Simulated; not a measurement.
# Stack of 2H-MoS2 under 2H-MoSSe, shifted by two thirds of the diagonal in a perpendicular field, part 2 of 3

What dipole does a perpendicular field induce in the stack of 2H-MoS2 under 2H-MoSSe, shifted by two thirds of the diagonal, and does the gap follow? A positive field points along +c.

Plane-wave DFT, PBE-D3(BJ), built-in PAW.

So far. Step 2 (Relaxation): The lattice constant a goes from 3.215 to 3.184 Å.

### Step 3. Single point, field 0, start network

A sawtooth potential applies the field, turning back in the middle of the vacuum. With the dipole correction the typed value is the field outside the slab. The induced dipole is small, so the SCF threshold is tight.

The cell differs from the one that the last finished run ended in (c 50.406 → 27.363 Å).

Contents of input.yaml:

```yaml
crystal:
  lattice:
    - [3.1842437167, 0.0, 0.0]
    - [-1.5921218584, 2.7576359505, 0.0]
    - [0.0, 0.0, 27.3630577488]
  atoms:
    - { symbol: S, position: [0.3333333333, 0.6666666667, 0.3289106094] }
    - { symbol: Mo, position: [0.0, 0.0, 0.3857899355] }
    - { symbol: S, position: [0.3333333333, 0.6666666667, 0.4426325103] }
    - { symbol: Se, position: [0.0, 0.0, 0.5518492577] }
    - { symbol: Mo, position: [0.6666666667, 0.3333333333, 0.6146306693] }
    - { symbol: S, position: [0.0, 0.0, 0.6710893906] }
kpoints:
  mp_grid: { grid: [18, 18, 1] }
  band_path:
    path: [[0, 0, 0], [0.5, 0, 0], [0.33333333, 0.33333333, 0], [0, 0, 0]]
    npoints: 16
hamiltonian:
  xc: pbe
  dispersion: d3bj
scf:
  occupations: { method: fermi_dirac, width: 0.02585 }
  convergence: { dr2_threshold: 1.0e-10 }
efield:
  axis: 3
  dipole_correction: true
  ramp_position: 0.97
  ramp_width: 0.06
  amplitude: 0
output:
  dos: { projected: true, e_range: [-6, 5] }
  write_potential: true
  write_density: true
  volumetric_format: npy
  elf: true
```

Launch:

```sh
$ dft run input.yaml --threads 2 --pin off --max-ram 3072MiB --backend cpu --events-out ev --progress --plain --runs-dir out
```

Numbers of over 12 decimals in the logs are rounded to 6 here.

The log of the run:

```text
[...]
Crystal: 6 atoms, lattice volume = 240.275 Å³
Basis set: ecut = 420 eV, 4723 PW (Γ)
Bands: 38, of which v1, the nominal top of the filled ones, is band 31 counted from 1 (30 counted from 0)
Symmetry: 6 space group operations
[...]
k-points: 37 of 324 (time reversal used)
[...]
SCF iter   1: F=—  HF=-18094.505682 eV  |F-HF|=—  |Δ(HF+E_count)|=         —  Δρ=3.88e-3  dr2=3.28e-2  ethr=1.77e-3  p=-0.025 e·Å  D=-1.85e-2 V/Å  ΔV_dip=0.51 eV  dr2_dipole=8.08e-4  V_vac-E_F(+/−)=5.40/4.89 eV  ⟨swp⟩=11.1  Hψ=7198  notcnv=0
efield: sawtooth ramp at fractional position 0.9700 (set: `efield.ramp_position`, or a place that a band, a saddle search or an elastic batch's reference lends), width 0.0600; the density the first Hamiltonian is built on has a dipole p = -0.025 e·Å; the dipole correction subtracts the counter field D = -1.85e-2 V/Å, which shifts the + side's vacuum level by +0.51 eV against the − side's; the planar-averaged density in the ramp window peaks in size at 2.7e-5 e/Å³
[...]
SCF iter   2: F=—  HF=-18094.513523 eV  |F-HF|=—  |Δ(HF+E_count)|=   7.84e-3  Δρ=2.09e-3  dr2=1.14e-2  ethr=5.29e-5  p=-0.020 e·Å  D=-1.52e-2 V/Å  ΔV_dip=0.41 eV  dr2_dipole=4.44e-3  V_vac-E_F(+/−)=5.35/4.93 eV  ⟨swp⟩=3.3  Hψ=2935  notcnv=0  defer=65
[...]
SCF iter  14: F=-18094.516749 eV  HF=-18094.516749 eV  |F-HF|=1.46e-11  |Δ(HF+E_count)|=    0.00e0  Δρ=3.67e-8  dr2=5.18e-12  ethr=1.00e-12  p=-0.034 e·Å  D=-2.58e-2 V/Å  ΔV_dip=0.70 eV  dr2_dipole=8.48e-14  V_vac-E_F(+/−)=5.47/4.76 eV  ⟨swp⟩=8.1  Hψ=3218  notcnv=0
SCF 1 converged in 14 iterations: F = -18094.516749 eV  dr2 = 5.18e-12
[...]
NSCF: frozen V_eff on 49 k-points
efield: sawtooth ramp at fractional position 0.9700 (kept from the solve that this one continues, or follows in the run), width 0.0600; the density the first Hamiltonian is built on has a dipole p = -0.034 e·Å; the dipole correction subtracts the counter field D = -2.58e-2 V/Å, which shifts the + side's vacuum level by +0.70 eV against the − side's; the planar-averaged density in the ramp window peaks in size at 7.1e-6 e/Å³
[...]
SCF converged after 14 iterations
Free energy (F): -18094.516749 eV
[...]
Internal energy: -18094.516749 eV  (E = F + TS)
E sigma→0 (E₀):  -18094.516749 eV
Fermi energy:    2.561342 eV
Dipole field:    D = -0.025754 V/Å  (p = -0.034197 e·Å, saw-weighted, corrected)
Work function:   Φ+ = 5.4670 eV   Φ− = 4.7623 eV
Levels:          The Fermi level and band energies are counted from a zero that moves with the ramp; work functions are not
[...]
--- Band table (eV; the first three rows and the last of 37) ---
  k-point 0: bands = [... 27 lower, 0.9789, 0.9789, 1.5267, 2.1050, 4.1139, 4.1139, 4.3725, 4.3725, ... 3 higher]
  k-point 1: bands = [... 27 lower, 0.9108, 0.9931, 1.5477, 2.0588, 4.0527, 4.1953, 4.2622, 4.3202, ... 3 higher]
  k-point 2: bands = [... 27 lower, 0.7441, 0.9904, 1.5242, 1.9171, 3.9452, 4.0186, 4.1719, 4.4178, ... 3 higher]
  k-point 36: bands = [... 27 lower, -0.7891, -0.1584, 1.3413, 2.0696, 3.0113, 3.8315, 4.4188, 4.6081, ... 3 higher]
```

Elapsed: 64 s, on 2 threads of Intel Xeon at 2.50GHz (Skylake/Cascade Lake), shared host; peak memory 0.71 GiB; 2.1 min of CPU time.

Reading the cycles: dr2 is the Hartree energy of the density residual (eV), the measure of convergence; HF is the Harris–Foulkes estimate of the energy, which meets the free energy F at convergence.

This step gave:

- dipole along the normal: -0.03420 e·Å
- gap along the path: 0.9063 eV
- smallest direct gap along the path: 0.9417 eV
- step between the vacuum levels: 0.7047 eV
- ionisation energy, upper face: 5.923 eV
- electron affinity, upper face: 5.017 eV
- ionisation energy, lower face: 5.219 eV
- gap, the smaller of path and mesh: 0.9063 eV

Running mean over a fixed 2.7 Å (it still follows the layers) of the planar mean; the ramp of the sawtooth is left out. Electron's electrostatic potential energy less the Fermi level against z:

```
z (Å)  electron's electrostatic potential energy less the Fermi level (eV)
  3.5                                                                 4.76
  4.0                                                                 4.76
  4.5                                                                 4.76
  5.0                                                                 4.76
  5.5                                                                 4.75
  6.0                                                                 4.73
  6.5                                                                 4.60
  7.0                                                                 3.97
  7.5                                                                 2.01
  8.0                                                               -0.477
  8.5                                                                -2.81
  9.0                                                                -6.14
  9.5                                                                -10.1
 10.0                                                                -11.9
 10.5                                                                -11.8
 11.0                                                                -11.9
 11.5                                                                -10.8
 12.0                                                                -7.14
 12.5                                                                -3.61
 13.0                                                                -1.84
 13.5                                                               -0.982
 14.0                                                               -0.743
 14.5                                                                -1.82
 15.0                                                                -3.96
 15.5                                                                -7.56
 16.0                                                                -10.1
 16.5                                                                -10.6
 17.0                                                                -10.9
 17.5                                                                -11.0
 18.0                                                                -8.50
 18.5                                                                -4.40
 19.0                                                                -1.47
 19.5                                                                0.913
 20.0                                                                 3.36
 20.5                                                                 4.95
 21.0                                                                 5.36
 21.5                                                                 5.44
 22.0                                                                 5.46
 22.5                                                                 5.47
 23.0                                                                 5.47
 23.5                                                                 5.47
 24.0                                                                 5.47
```

The density of states has structure finer than the step of the table below, so its rows give means over 0.25 eV, whole bins alone (the curve runs from -6 to 2.16 eV). Peaks (eV: height): -5.480: 9.17, -4.510: 11.1, -3.050: 8.66, -2.000: 11.9, 1.440: 11.5, 1.770: 11.4, 2.020: 8.73.

Density of states against energy, zero at the Fermi level of the run, which the smearing sets inside the gap; means over each step:

```
energy (eV)  density of states (states/eV a cell)
      -5.75                                  3.58
      -5.50                                  5.61
      -5.25                                  4.01
      -5.00                                  5.11
      -4.75                                  2.64
      -4.50                                  6.29
      -4.25                                  6.95
      -4.00                                  3.83
      -3.75                                  5.33
      -3.50                                  5.38
      -3.25                                  4.85
      -3.00                                  6.00
      -2.75                                  4.68
      -2.50                                  4.54
      -2.25                                  5.23
      -2.00                                  6.47
      -1.75                                  5.11
      -1.50                                  3.52
      -1.25                                  2.80
      -1.00                                  4.04
      -0.75                                  2.05
      -0.50                                 0.616
      -0.25                                     0
       0.00                                     0
       0.25                                     0
       0.50                                 0.240
       0.75                                  2.46
       1.00                                  4.40
       1.25                                  5.24
       1.50                                  7.28
       1.75                                  6.53
       2.00                                  6.32
```

Projected DOS per atom over height of the atomic layer and energy from the Fermi level. Layers: S Mo S Se Mo S from below.

Values in states/eV, 22 rows by 6 columns, each cell a mean:
```
0.55 1.47 0.62 0.72 2.60 0.72
0.70 1.97 0.65 0.59 2.26 0.42
0.86 2.86 0.71 0.25 0.72 0.12
0.54 2.46 0.57 0.11 0.25 0.04
0.04 0.27 0.04 0.01 0.01 0.00
0.00 0.00 0.00 0.00 0.00 0.00
0.00 0.00 0.00 0.00 0.00 0.00
0.00 0.04 0.04 0.16 0.82 0.18
0.02 0.15 0.10 0.63 1.84 0.89
0.10 0.59 0.17 0.47 0.76 0.45
0.50 1.67 0.37 0.93 0.91 0.55
0.70 1.32 0.59 1.18 1.05 1.01
0.90 0.28 0.88 1.04 0.57 0.89
1.09 0.63 0.96 0.46 0.95 0.72
1.19 1.06 1.20 0.46 0.82 0.62
0.52 0.74 0.57 0.98 1.29 1.41
0.55 0.76 0.57 0.65 0.71 0.83
1.12 1.24 1.02 0.99 1.11 1.28
0.86 0.78 0.75 0.49 0.38 0.35
1.30 1.17 1.35 0.37 0.38 0.45
0.46 0.42 0.42 0.90 1.12 1.36
0.51 0.38 0.46 0.96 0.77 0.49
```
Columns: height of the atomic layer (Å) from 9 to 18.4 (not evenly spaced); rows upwards: energy from the Fermi level (eV) from -5.96 to 2.14.

Electronic bands along the path, in eV, zero at the Fermi level of the run, which the smearing sets inside the gap:

```
  point  band 28  band 29  band 30  band 31  band 32  band 33  band 34  band 35
      Γ    -1.58    -1.58    -1.03    -0.46     1.55     1.55     1.81     1.81
halfway    -1.98    -1.81    -1.79    -1.25     0.95     1.15     1.51     1.89
      M    -2.21    -1.83    -1.18    -1.12     1.04     1.53     1.79     2.17
halfway    -2.79    -2.48    -1.53    -0.72     0.92     1.60     1.84     2.28
      K    -3.35    -2.72    -1.22    -0.49     0.45     1.27     1.86     2.05
halfway    -2.22    -1.99    -1.67    -1.11     0.68     1.17     1.36     1.59
      Γ    -1.58    -1.58    -1.03    -0.46     1.55     1.55     1.81     1.81
```

Valence density in the ca plane at fractional y = 1.000, with atoms of Mo and Se and S within 0.2 Å of it. It is the smooth field of the valence electrons, not physical close to the nuclei.

Values in e/Å³, 5 rows by 16 columns, each cell a mean:
```
 0  0  0  0  3  3  0  0  0  9  1  0  1  1  0  0
 0  0  0  0  1  1  0  0  0  0  0  0  0  0  0  0
 0  0  0  1  0  0  1  0  0  0  0  1  0  0  0  0
 0  0  0  0  1  1  0  0  0  1  0  0  1  0  0  0
 0  0  0  0  3  4  0  0  0 16  2  0  1  1  0  0
```
Columns run along c (16.0 Å, from fractional 0.20 to 0.79 of the cell), rows up along a (3.2 Å). Atoms in or near the plane, at fractional coordinates: Mo at (0.39, 0.00), Se at (0.55, 0.00), S at (0.67, 0.00).

Electrostatic potential energy in the ca plane at fractional y = 1.000, with atoms of Mo and Se and S within 0.2 Å of it. With pseudopotentials it is smooth inside the atoms' cores, unlike the true potential.

Ten even steps from '0' (-44 eV) to '9' (8 eV), each cell a mean:
```
99999999998400005899999856765788841225999999
99999999998731147899999975557888874358999999
99999999888877778888999998788876788889999999
99999999877888888778999999998755689999999999
99999999878888888778999999888766788999999999
99999999988864468889999986568877887678999999
99999999998610016899999855655888862126999999
99999999998400005899999757765789832324899999
```
Columns run along c (16.0 Å, from fractional 0.20 to 0.79 of the cell; values clipped at the 3rd and 97th percentile), rows up along a (3.2 Å). Atoms in or near the plane, at fractional coordinates: Mo at (0.39, 0.00), Se at (0.55, 0.00), S at (0.67, 0.00).

ELF in the ca plane at fractional y = 1.000, with atoms of Mo and Se and S within 0.2 Å of it. It is the smooth field of the valence electrons, not physical close to the nuclei.

Ten even steps from '0' (0.00) to '9' (0.94), each cell a mean:
```
00000000122376673221005896357522574279986310
00000012344246642443102788777422478899863100
00000246777522225777510256664222246765320000
00001467888642347888730011221133212210000000
00001357887632236787620123442123223432100000
00000124566324323665301578776321368888642000
00000001232267752331003897667522587689985200
00000000012475574210005985136522572069986310
```
Columns run along c (16.0 Å, from fractional 0.20 to 0.79 of the cell), rows up along a (3.2 Å). Atoms in or near the plane, at fractional coordinates: Mo at (0.39, 0.00), Se at (0.55, 0.00), S at (0.67, 0.00).

The gap is 0.91 eV, with the valence edge 5.92 eV and the conduction edge 5.02 eV under the upper vacuum level.

### Step 4. Atoms held, field 0.1 V/Å

input.yaml: that of step 3 with these lines changed.

```diff
@@ -26,7 +26,6 @@
   dipole_correction: true
-  ramp_position: 0.97
-  ramp_width: 0.06
-  amplitude: 0
+  ramp_position: 0.9543
+  ramp_width: 0.0914
+  amplitude: 0.1
 output:
-  dos: { projected: true, e_range: [-6, 5] }
   write_potential: true
@@ -34,2 +33 @@
   volumetric_format: npy
-  elf: true
```

The log of the run:

```text
[...]
Crystal: 6 atoms, lattice volume = 240.275 Å³
Basis set: ecut = 420 eV, 4723 PW (Γ)
Bands: 38, of which v1, the nominal top of the filled ones, is band 31 counted from 1 (30 counted from 0)
Symmetry: 6 space group operations
[...]
k-points: 37 of 324 (time reversal used)
[...]
k-point 0: bands = [... 27 lower, 1.0167, 1.0167, 1.5229, 2.1273, 4.0745, 4.0745, 4.3321, 4.3321, ... 3 higher]
  k-point 1: bands = [... 27 lower, 0.9484, 1.0132, 1.5491, 2.0833, 4.0127, 4.1567, 4.2218, 4.2791, ... 3 higher]
  k-point 2: bands = [... 27 lower, 0.7811, 0.9868, 1.5269, 1.9502, 3.9000, 3.9835, 4.1329, 4.3773, ... 3 higher]
  k-point 36: bands = [... 27 lower, -0.8281, -0.1203, 1.3017, 2.1069, 2.9718, 3.8675, 4.3807, 4.6114, ... 3 higher]
[key lines of the parts left out:]
SCF converged after 16 iterations
Free energy (F): -18094.515893 eV
Fermi energy:    2.555414 eV
Dipole field:    D = 0.012851 V/Å  (p = 0.017065 e·Å, saw-weighted, corrected)
```

It took 64 s on 2 threads; peak memory 0.7 GiB.

The dipole is 0.0171 e·Å, 0.0513 e·Å from its value without field, and the gap 0.844 eV.

(Part 2 of 3 ends here.)

[Logs are printed without paths, hosts, clocks, repeated set-up lines and the standing remarks that a program may print on its own settings, such as how far it seeks lower states.]

[Hosts, paths, dates, database ids (printed as entryN), source tags and the programs' standing remarks are cut or masked in the printed files.]

[Maps of the electrostatic potential energy from the program leave out the sawtooth potential of an applied field or a dipole correction, so their vacuum need not be flat; planar profiles and work functions include it.]

[The density of states shown here was stored with 400 of the rows of the run's finer table, so its peaks can read low, often by over a quarter, or be missed, and its means over a window can be off by a tenth or more.]
